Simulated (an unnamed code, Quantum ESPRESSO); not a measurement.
Entries from a set of simulations; values are calculated unless marked as measured.

### Complex bands of MgSe, rock salt type, lattice constant set to 5.182 Å

Symmetry: Fm-3m, No. 225, cubic system. The conventional cell has a = 5.182 Å, b = 5.182 Å, c = 5.182 Å, α = 90.00°, β = 90.00°, γ = 90.00°. Nearest to Mg lie 6 Se at 2.59 Å. Nearest to Se lie 6 Mg at 2.59 Å. Farther neighbours and most contacts between anions are not listed.

* method: plane-wave DFT, PBEsol, GBRV ultrasoft pseudopotentials (and 2 further levels or steps)
* program: Quantum ESPRESSO 7.5 and the unnamed code
* settings of one run: cutoff 40 Ry, fixed occupations, nbnd 20, SCF threshold 1.00e-9 Ry, gbrv-pbesol-1.5 potentials, 6×6×6 k-mesh
* notes: The structure was built from a prototype and need not be the compound’s stable phase. A semilocal gap is too small, often by a third to a half and by more in narrow-gap crystals, so real barriers decay faster. Spin-orbit coupling is left out; depending on the atoms that carry the levels of interest, it can split and shift them by tens to hundreds of meV.
* gap on the SCF mesh: 1.99 eV
* smallest κ at mid-gap among the four k points, at the zone centre: 0.185 Å⁻¹
* peak of the smallest κ in the stop band at the zone centre: 0.204 Å⁻¹
* peak of the smallest κ in the stop band at (1/2, 0): 0.276 Å⁻¹
* peak of the smallest κ in the stop band at (1/4, 0): 0.299 Å⁻¹
* energy of the peak at the zone centre, over the highest filled level: 1.61 eV
* peak at the zone centre by the unnamed code: 0.204 Å⁻¹

With a gap of 1.99 eV on the mesh, the smallest κ at mid-gap among the four k points, at the zone centre is 0.185 Å⁻¹ (PBEsol, GBRV ultrasoft). For a barrier with the Fermi level at mid-gap the slowest state found, at the zone centre, loses a factor of ten in probability every 6.2 Å or so.

Measured cost of this study's runs, whether or not they are used above (PBEsol, MgSe, 4 atoms), on shared hosts:

| program | run | k-mesh | cutoff | hardware | wall time |
| --- | --- | --- | --- | --- | --- |
| unnamed code | SCF and transmission | 6×6×6 | 420 eV | 2 threads of AMD EPYC 7R43 (Zen 3) | 39 s |

Each time is that of one step. Some steps read the files of earlier runs, which need not all be listed here.

[Hosts, paths, dates, database ids (printed as entryN), source tags and the programs' standing remarks are cut or masked in the printed files.]

[Maps of the electrostatic potential energy from the unnamed code leave out the sawtooth potential of an applied field or a dipole correction, so their vacuum need not be flat; planar profiles and work functions include it.]
